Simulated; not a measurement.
Records of electronic-structure calculations.

**Generalised stacking fault on (111) (glide set) of a Ge-Sn solid solution (48 atoms): cost and accuracy of settings**

The cell holds 48 atoms: 34 Ge and 14 Sn. Its edges and angles: a = 8.334 Å, b = 7.218 Å, c = 20.806 Å, α = 90.0°, β = 80.4°, γ = 90.0°. It derives from Ge and Sn. diamond-structure Ge (a = 5.8932 A), cell with z along [111], 2 x 1 x 2 periods; the third cell vector is tilted by 0.833 of 1/2[1-10] and lengthened by 0.1 A, so the cell holds one fault (glide set); displaced by a Gaussian of 0.01 A; 14 of 48 Ge sites given to Sn at random (lattice constant by Vegard's rule between Ge and Sn). The structure's axis is c.

| Quantity | Value |
| --- | --- |
| method | Kohn-Sham DFT, PBE, PAW (set soft_2), plane waves (and 5 further levels or steps) |
| program | unnamed code |
| settings of one run | cutoff 420 eV, 2×2×1 k-mesh, Gaussian occupations, smearing width 0.025 eV, threads 8, repeats 1×1×1 |
| cost | 8 runs, 6.6 min in all on 8 threads of Intel Xeon Platinum 8488C (Sapphire Rapids), shared host (the runs of this entry) |
| notes | At 48 atoms the fastest of the runs at a preset level, support functions medium, takes roughly 2.1 times the time of plane waves (whose run also made extra analyses, so the like-for-like ratio is larger), in 13 SCF cycles against 10. The geometry was built by rule, was displaced at random and isn’t relaxed at this level: its force components are 2.2 eV/Å r.m.s. The host structure and its lattice constant were typed by rule, without a check against the phase diagram. |
| free energy per atom | -4799.0046 eV/atom |
| density | 5.559 g/cm³ |
| pressure | 7.513 GPa |
| r.m.s. force component | 2.175 eV/Å |
| wall time of the 8 DFT runs | 6.6 min |

No finished run tests a higher cutoff or a denser k-mesh on its own, so convergence there is open, and in a cell without a clear gap sampling can be the largest error. Of the numerical variants, support functions medium (0.078 %) and support functions high (0.13 %) stay within 1 % of the reference; cutoff 250 eV (3.2 %) and cutoff 200 eV (7.6 %) lie over 1 %. Among the changes of functional, dispersion, potentials or spin set against this reference that can be judged, dispersion D3(BJ) moves the forces most, by 51 meV/Å r.m.s. (2.3 %). Left aside here: hamiltonian.xc = "revpbe", scf.eigensolver.kind = "davidson", scf.occupations.method = "cold" and scf.occupations.width = 0.1 (35 meV/Å).

[Hosts, paths, dates, database ids (printed as entryN), source tags and the programs' standing remarks are cut or masked in the printed files.]
